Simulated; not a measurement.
# Te2Mo (2H monolayer): band gap by G0W0 on PBE, part 2 of 2

Aim: the quasiparticle gap of Te2Mo (2H monolayer), starting from PBE.

PBE, then G0W0 on it, plane waves, PAW. Known limits of the many-body steps: not at the basis limit; coarse mesh for a sheet; no spin-orbit coupling.

So far. Step 3 (The PBE band structure): The gap is direct, at (0.333, 0.333, 0.000).

## 4. One-shot GW

G0W0 replaces the xc potential by the self-energy, built once from these orbitals. Only a window of levels is corrected, while the sums run over the empty bands that the input names.

This step: G0W0 on PBE, plane waves, PAW.

Contents of input.yaml:

```yaml
crystal:
  lattice:
    - [3.5550178363, 0.0, 0.0]
    - [-1.7775089182, 3.0787357571, 0.0]
    - [0.0, 0.0, 30.4]
  atoms:
    - { symbol: Mo, position: [0.3333333333, 0.6666666667, 0.5] }
    - { symbol: Te, position: [0.6666666667, 0.3333333333, 0.5594686411] }
    - { symbol: Te, position: [0.6666666667, 0.3333333333, 0.4405313589] }
  periodic: [true, true, false]
kpoints:
  mp_grid: { grid: [9, 9, 1] }
hamiltonian:
  xc: pbe
scf:
  occupations: { method: fixed }
  convergence: { dr2_threshold: 1.0e-10 }
gw:
  n_empty_bands: 871
  ecut_chi: 110.0
  qp_bands: [v2, c2]
  qp_kpoints: band_edges
  screening: { model: contour_deformation }
```

Launch:

```
> dft run input.yaml --threads 3 --pin off --max-ram 92160MiB --backend cuda --events-out ev --progress --plain --runs-dir out --devices 1 --max-vram 13GiB
```

Numbers of over 12 decimals in the logs are rounded to 6 here.

The program printed:

```text
GPUs: using 1 of 1 available (devices: 1).
[...]
GPU FFT provider: cuFFT
GPU libraries: cuBLAS 13.8.2, cuFFT 12.4.0, cuSOLVER 12.3.4
Crystal: 3 atoms, lattice volume = 332.727 Å³
Basis set: ecut = 420 eV, 6407 PW (Γ)
Bands: 28, of which v1, the nominal top of the filled ones, is band 23 counted from 1 (22 counted from 0)
Symmetry: 12 space group operations
[...]
k-points: 12 of 81 (time reversal used)
[...]
GPU buffer pool allocated for 124416 grid points (all kernels)
[...]
SCF iter   1: F=—  HF=-18916.724237 eV  |F-HF|=—  |Δ(HF+E_count)|=         —  Δρ=2.27e-3  dr2=6.05e-3  ethr=1.77e-3  ⟨swp⟩=7.3  Hψ=1648  notcnv=0  defer=35
[...]
SCF iter   9: F=-18916.729437 eV  HF=-18916.729437 eV  |F-HF|=7.64e-11  |Δ(HF+E_count)|=  8.99e-10  Δρ=7.80e-8  dr2=1.83e-11  ethr=1.00e-12  ⟨swp⟩=19.7  Hψ=2144  notcnv=0
SCF 1 converged in 9 iterations: F = -18916.729437 eV  dr2 = 1.83e-11
[...]
NSCF: frozen V_eff on 12 k-points, pencils in batches of 32, up to order 112
the band table was solved once the SCF had ended and its energy, with any forces and stress, was formed, with the checks that follow a solve (2080 applications of the Hamiltonian). They found nothing against the state; the energy, forces and stress were not computed again (output.eigenvalues in the input reference)
[...]
G₀W₀ screening: q 1/12
[... further progress lines ...]
[...]
SCF converged after 9 iterations
Free energy (F): -18916.729437 eV
[...]
Internal energy: -18916.729437 eV  (E = F + TS)
E sigma→0 (E₀):  -18916.729437 eV
Fermi energy:    -4.869236 eV
[...]
--- Band table (eV; the first three rows and the last of 12) ---
  k-point 0: bands = [... 19 lower, -6.5070, -5.7407, -5.7407, -5.3197, -1.8300 (-1.8300°), -1.8300 (-1.8300°), -1.5597, -1.5597, ... 1 higher]
  k-point 1: bands = [... 19 lower, -6.3718, -5.9547, -5.6297, -5.3428, -2.4193, -2.3891, -1.8996, -1.6938, ... 1 higher]
  k-point 2: bands = [... 19 lower, -6.4167, -6.0079, -5.8928, -5.5511, -3.2755, -2.7399, -2.5734, -1.4529, ... 1 higher]
  k-point 11: bands = [... 19 lower, -7.7808, -7.7759, -6.5921, -4.8692, -3.7914, -2.9893, -2.3720, -0.8667, ... 1 higher]
  ° read free of the cell's end (the report's vacuum.weakly_bound_levels)
--- G₀W₀: contour deformation, 7 samples at zero and on the imaginary axis and 3 off it, 81 q-points, 871 empty bands' worth ---
  eigenvalues of the whole cell's RPA ε∞ on this k-mesh (on a slab, of 1 + 4πα/V) = 1.1994, 5.1483, 5.1483; static W/v taken at q = 0 is 0.402292
  gw.qp_kpoints: band_edges: 11 of 12 stored k-points solved, in 1 pass; an edge of the gap read off the rows below is read off those points alone
    valence top: of the k-points left out ik 2 came nearest to being solved in a further pass, in band 23 (counted from 1, as in the quasiparticle table): it holds the edge there only if its correction is more favourable than any solved in that band by at least 0.682 eV; those differ by 0.336 eV
    conduction bottom: of the k-points left out ik 2 came nearest to being solved in a further pass, in band 24 (counted from 1, as in the quasiparticle table): it holds the edge there only if its correction is more favourable than any solved in that band by at least 0.316 eV; those differ by 0.229 eV
    ik  band        ε_KS         Σx   Σc(E_QP)       V_xc       Z   E_QP_lin       E_QP  E_QP is
     0    22     -5.7407   -19.6365     0.7777   -18.7537  0.6948    -5.8462    -5.8458  root
     0    23     -5.3197   -17.8391     0.6304   -17.0459  0.6847    -5.4834    -5.4824  root
     0    24     -1.8300   -12.5590    -3.9720   -16.7845  0.6877    -1.5710    -1.5765  root
     0    25     -1.8300   -12.5590    -3.9720   -16.7845  0.6877    -1.5710    -1.5765  root
     1    22     -5.6297   -17.3051     0.9677   -15.9758  0.7121    -5.9969    -5.9914  root
     1    23     -5.3428   -18.0445     0.6270   -17.2672  0.6840    -5.4940    -5.4931  root
     1    24     -2.4193   -12.8185    -3.8395   -16.9878  0.7069    -2.0844    -2.0896  root
     1    25     -2.3891   -12.3107    -3.9939   -16.5455  0.6756    -2.1425    -2.1483  root
     3    22     -5.8112   -17.7229     0.8818   -16.6795  0.6756    -5.9742    -5.9728  root
     3    23     -5.5524   -17.9920     0.9589   -16.7511  0.6971    -5.8379    -5.8343  root
     3    24     -3.3990   -13.6780    -3.9932   -18.0693  0.6821    -2.9932    -3.0009  root
     3    25     -3.1480   -14.3112    -3.8082   -18.4809  0.6839    -2.7799    -2.7865  root
     4    22     -5.6597   -16.7379     0.8196   -15.6472  0.6920    -5.9343    -5.9308  root
     4    23     -5.2325   -16.9287     0.8543   -15.6660  0.7167    -5.6477    -5.6408  root
     4    24     -3.4406   -15.6297    -3.9623   -20.0746  0.6741    -2.9468    -2.9580  root
     4    25     -3.1978   -14.6637    -4.3892   -19.5036  0.6648    -2.7351    -2.7472  root
     5    22     -5.5284   -16.3062     1.0930   -14.7153  0.7217    -6.0371    -6.0263  root
     5    23     -5.4442   -18.4386     0.6912   -17.6212  0.6807    -5.5710    -5.5703  root
     5    24     -3.0825   -12.5162    -3.7752   -16.5858  0.6953    -2.7838    -2.7881  root
     5    25     -2.8765   -13.3475    -3.8276   -17.5891  0.7108    -2.4550    -2.4625  root
     6    22     -5.8204   -16.3970     1.2966   -14.5809  0.7155    -6.3530    -6.3400  root
     6    23     -5.4654   -18.8236     0.7880   -17.9072  0.6800    -5.5945    -5.5939  root
     6    24     -3.5297   -13.0075    -3.6442   -16.9931  0.6962    -3.1835    -3.1884  root
     6    25     -3.0525   -14.0788    -4.0585   -18.5075  0.6774    -2.6744    -2.6823  root
     7    22     -6.2734   -17.1357     1.5492   -15.1262  0.6975    -6.7462    -6.7337  root
     7    23     -5.2471   -17.9250     0.6357   -17.0805  0.6925    -5.4576    -5.4559  root
     7    24     -3.4456   -14.0082    -3.8050   -18.2080  0.6853    -3.0437    -3.0508  root
     7    25     -3.2249   -15.2612    -4.3538   -20.0885  0.6646    -2.7383    -2.7514  root
     8    22     -6.3397   -16.1127     1.3424   -14.3292  0.6923    -6.7920    -6.7808  root
     8    23     -5.1002   -17.3624     0.4914   -16.6346  0.6982    -5.3386    -5.3366  root
     8    24     -3.4465   -15.6518    -4.0490   -20.1829  0.6700    -2.9527    -2.9643  root
     8    25     -3.0524   -14.9414    -4.4436   -19.8345  0.6609    -2.5892    -2.6030  root
     9    22     -6.0636   -16.8835     1.4624   -14.9242  0.7070    -6.5737    -6.5605  root
     9    23     -5.2742   -18.5027     0.5859   -17.7883  0.6824    -5.4033    -5.4027  root
     9    24     -3.5151   -13.2628    -3.6596   -17.2734  0.6926    -3.1589    -3.1642  root
     9    25     -3.1999   -15.5137    -4.4104   -20.4090  0.6623    -2.7008    -2.7150  root
    10    22     -6.4502   -17.6974     1.6755   -15.5961  0.6884    -6.8871    -6.8760  root
    10    23     -5.0587   -18.0327     0.2636   -17.6545  0.6855    -5.1738    -5.1733  root
    10    24     -3.5507   -15.3174    -3.9449   -19.7163  0.6733    -3.0871    -3.0968  root
    10    25     -2.8118   -14.5532    -4.4410   -19.4009  0.6587    -2.3916    -2.4051  root
    11    22     -6.5921   -18.2883     1.7685   -16.1414  0.6784    -6.9799    -6.9704  root
    11    23     -4.8692   -18.2090     0.0296   -18.1071  0.6845    -4.9417    -4.9415  root
    11    24     -3.7914   -15.3738    -3.7492   -19.5768  0.6783    -3.3293    -3.3376  root
    11    25     -2.9893   -12.8798    -3.8859   -17.1910  0.7043    -2.5560    -2.5640  root
```

The job ended after 2.2 min (1 × NVIDIA H100 80GB HBM3 (shared by 6 runs) with 3 threads of AMD EPYC 7R13 (Zen 3), shared host; peak memory 4.3 GiB; 3.7 min of CPU time).

This step gave:

```
bands summed                                 : 894
plane waves in the screening matrix          : 777
q-points in the mesh                         : 81
G0W0 gap on the mesh                         : 1.604 eV
k of the valence top                         : 0.3333, 0.3333, 0
k of the conduction bottom                   : 0.3333, 0.3333, 0
starting gap on the mesh                     : 1.078 eV
Z at the valence top                         : 0.6845
Z at the conduction bottom                   : 0.6783
least direct G0W0 gap on the computed points : 1.604 eV
```

The gap on the mesh goes from 1.08 eV to 1.60 eV, a correction of +0.53 eV. Between the two edge states, bare exchange in place of the xc potential would open the gap by 4.30 eV, and correlation takes back 3.78 eV.

Limits: finite bands, cutoff and mesh; coarse mesh for a sheet; no spin-orbit coupling. v1 is the top filled band, c1 the lowest empty one. Levels before and after the correction, in eV, zero at the valence-band top of each column:

```csv
,conduction bottom,valence top
Kohn-Sham,1.08,0.00
G0W0,1.60,0.00
```

```
                        level  occupation  energy (eV)
Kohn-Sham  (0.333 0.333 0) v2           2       -1.723
Kohn-Sham  (0.333 0.333 0) v1           2        0.000
Kohn-Sham  (0.333 0.333 0) c1           0        1.078
Kohn-Sham  (0.333 0.333 0) c2           0        1.880
     G0W0  (0.333 0.333 0) v2           2       -2.029
     G0W0  (0.333 0.333 0) v1           2        0.000
     G0W0  (0.333 0.333 0) c1           0        1.604
     G0W0  (0.333 0.333 0) c2           0        2.378
```

How the two edges are built up, in eV (the quasiparticle level is the starting level plus Σx plus Σc less Vxc):

```csv
run,edge,start,Σx,Σc,Vxc,Z,QP
G0W0,valence top,-4.87,-18.21,0.03,-18.11,0.68,-4.94
G0W0,conduction bottom,-3.79,-15.37,-3.75,-19.58,0.68,-3.34
```

## 5. Spin-orbit coupling

Spin-orbit coupling can split or shift the edges; a non-collinear run measures by how much.

This step: DFT, PBE with spin-orbit coupling, plane waves, PAW.

input.yaml, the sections that differ from step 4:

```yaml
kpoints:
  mp_grid: { grid: [9, 9, 1] }
  band_path:
    path:
      - [0, 0, 0]
      - [0.5, 0, 0]
      - [0.3333333333333, 0.3333333333333, 0]
      - [0, 0, 0]
    npoints: 10
scf:
  occupations: { method: fermi_dirac, width: 0.02 }
  n_extra_bands: 10
magnetization:
  noncollinear: true
  spin_orbit: true
output:
  eigenvalues: true
  forces: true
  stress: true
# crystal, hamiltonian: as in step 4
# gw: removed
```

The program printed:

```text
[...]
GPUs: using 1 of 1 available (devices: 1).
[...]
non-collinear run that drives no moment, with spin-orbit: no starting moment large enough to seed its density (crystal.atoms[].spin), no starting occupations that ask for one, no magnetisation constraint and no magnetic field, so the semilocal B_xc is pinned to zero
[...]
GPU FFT provider: cuFFT
GPU libraries: cuBLAS 13.8.2, cuFFT 12.4.0, cuSOLVER 12.3.4
Crystal: 3 atoms, lattice volume = 332.727 Å³
Basis set: ecut = 420 eV, 6407 PW (Γ), exchange–correlation on 48×48×432 points (8 copies of the dense FFT grid, shifted against one another)
Bands: 56, of which v1, the nominal top of the filled ones, is band 46 counted from 1 (45 counted from 0)
Symmetry: 12 space group operations + 12 with time reversal
[...]
k-points: 12 of 81 (time reversal used)
Projection manifold: j_resolved (fully-relativistic pseudo-atomic orbitals)
[...]
GPU buffer pool allocated for 124416 grid points (all kernels)
[...]
SCF iter   1: F=—  HF=-18924.000318 eV  |F-HF|=—  |Δ(HF+E_count)|=         —  Δρ=2.40e-2  dr2=2.66e0  dr2_m=0.00e0 (ungated)  ethr=3.10e-3  |M|=0.00e0 ∫|m|=0.00e0 μB  |m|>n=0.0e0 m-floor=0.0e0 τ_xc=0.0e0  β_m=0.30  ⟨swp⟩=18.5  Hψ=5022  notcnv=0
[...]
spin=Noncollinear: Resta preconditioning applied to the charge; magnetization (m_x, m_y, m_z) channels mix plain (no charge-response kernel on spin).
SCF iter   2: F=—  HF=-18923.512837 eV  |F-HF|=—  |Δ(HF+E_count)|=   4.87e-1  Δρ=1.02e-2  dr2=9.73e-1  dr2_m=0.00e0 (ungated)  ethr=3.10e-3  |M|=0.00e0 ∫|m|=0.00e0 μB  |m|>n=0.0e0 m-floor=0.0e0 τ_xc=0.0e0  β_m=0.33  ⟨swp⟩=3.2  Hψ=1375  notcnv=0  defer=36
[...]
SCF iter   9: F=-18923.320808 eV  HF=-18923.320808 eV  |F-HF|=6.68e-9  |Δ(HF+E_count)|=   1.70e-7  Δρ=9.27e-7  dr2=2.46e-9  dr2_m=0.00e0 (ungated)  ethr=2.17e-10  |M|=0.00e0 ∫|m|=0.00e0 μB  |m|>n=0.0e0 m-floor=0.0e0 τ_xc=0.0e0  ⟨swp⟩=21.8  Hψ=4091  notcnv=0
SCF 1 converged in 9 iterations: F = -18923.320808 eV  dr2 = 2.46e-9
[...]
SCF converged after 9 iterations
Magnetization: |M| = 0.0000 μB,  M = (+0.0000, +0.0000, +0.0000) μB
Absolute magnetization: 0.0000 μB (∫|m|)
  site 0: m = (+0.0000, +0.0000, +0.0000) μB, |m| = 0.0000 μB  (R = 1.13 Å)
  site 1: m = (+0.0000, +0.0000, +0.0000) μB, |m| = 0.0000 μB  (R = 1.13 Å)
  site 2: m = (+0.0000, +0.0000, +0.0000) μB, |m| = 0.0000 μB  (R = 1.13 Å)
Free energy (F): -18923.320808 eV
[...]
Internal energy: -18923.320808 eV  (E = F + TS)
E sigma→0 (E₀):  -18923.320808 eV
Fermi energy:    -4.266604 eV
[...]
--- Forces (eV/Å), atoms counted from 1 ---
  atom   1  Mo    -0.00000000     0.00000000     0.00000000
  atom   2  Te    -0.00000000     0.00000000     0.01387455
  atom   3  Te    -0.00000000     0.00000000    -0.01387455
  max |Σ_I F_I| component: 2.89e-17 eV/Å
--- 2D stress c σ (N/m, compression-positive) ---
        0.068535       0.000000       0.000000
        0.000000       0.068535       0.000000
        0.000000       0.000000       0.000000
  P = ½ c Tr σ = 0.0685 N/m
--- Band table (eV; the first three rows and the last of 12) ---
  k-point 0: bands = [... 42 lower, -5.6043, -5.6043, -5.2618, -5.2618, -2.1529, -2.1529, -1.8465 (-1.8465°), -1.8465 (-1.8465°), ... 6 higher]
  k-point 1: bands = [... 42 lower, -5.5984, -5.5984, -5.2820, -5.2820, -2.4971, -2.4971, -2.4385, -2.4385, ... 6 higher]
  k-point 2: bands = [... 42 lower, -5.7845, -5.7845, -5.5029, -5.5029, -3.2699, -3.2699, -2.7517, -2.7517, ... 6 higher]
  k-point 11: bands = [... 42 lower, -6.5937, -6.5653, -4.9551, -4.7369, -3.7930, -3.7584, -3.0016, -2.9346, ... 6 higher]
  ° read free of the cell's end (the report's vacuum.weakly_bound_levels)
```

Wall time 14 s (1 × NVIDIA H100 80GB HBM3 (shared by 6 runs) with 3 threads); peak memory 1.4 GiB.

Numbers from this step:

* filled bands: 46
* gap: 0.9439 eV
* valence top at: K
* conduction bottom at: K
* least direct gap: 0.9439 eV
* cell height: 30.40 Å
* thickness between outer atoms: 3.616 Å
* ionisation potential (top face): 4.737 eV
* electron affinity (top face): 3.793 eV

The gap stands −0.13 eV against PBE.

With spin-orbit coupling the PBE gap goes from 1.076 eV to 0.944 eV, a change of −0.132 eV, read at the same corners and edge points and on the mesh. Added to the G0W0 gap, 1.604 eV, it gives 1.472 eV.

## 6. What came out

```
PBE gap                    : 1.08 eV, direct
G0W0 gap on the mesh       : 1.60 eV, from k = (0.333, 0.333, 0.000) to k = (0.333, 0.333, 0.000)
with the spin-orbit change : 1.47 eV
GW settings                : 9×9×1 mesh, 871 empty bands, screening to 110 eV
known limits               : not at the basis limit; coarse mesh for a sheet
```

What this shows: The correction moves the gap on the mesh from 1.08 eV to 1.60 eV (+0.53 eV): the valence edge shifts by −0.07 eV and the conduction edge by +0.45 eV on the run's own scale; in a sheet such absolute shifts are far from their band limit. Z is 0.68 and 0.68 at the edges. The GW step took 2.2 min, about 12 times the 11 s of the PBE step. Bands and cutoff are finite, so the gap is not at the basis limit. The miss can reach some tenths of an eV and take either sign; the mesh is an error of its own. Against experiment, by G0W0@PBE with the spin-orbit change: the direct gap of 1.47 eV lies +0.12 eV from the measured 1.352 ± 0.003 eV (electronic, 4 K, encapsulated, 2019); the direct gap of 1.47 eV lies +0.30 eV from the measured 1.175 eV (exciton, 4 K, encapsulated, 2019); the gap of 1.47 eV lies −0.43 eV from the measured 1.9 eV (electronic, 9 K, on HOPG, 2023); the direct gap of 1.47 eV lies +0.37 eV from the measured 1.1 eV (exciton, 300 K, on SiO2/Si, 2016). An exciton line or allowed optical edge lies below the quasiparticle gap by the binding energy; a forbidden edge can push the onset above it. The computed sheet is free-standing; a substrate or cover screens it further and lowers both gap and binding, while the exciton line moves little. The calculation has static nuclei and no excitons; a measured gap holds zero-point and thermal motion, which mostly lowers it. The mesh in the plane is coarse for a sheet; gap and any exciton binding can still move on denser ones.

[Paths, hosts, dates, memory and timing lines, banners, echoed tables and standing remarks are left out of the program output.]

[Logs are printed without paths, hosts, clocks, repeated set-up lines and the standing remarks that a program may print on its own settings, such as how far it seeks lower states.]

[Runs of the session that timed out or met a known fault of the program may be left out.]

[Cells called generated may have been cut or substituted from an entry of the Crystallography Open Database or the Materials Project.]

[Hosts, paths, dates, database ids (printed as entryN), source tags and the programs' standing remarks are cut or masked in the printed files.]
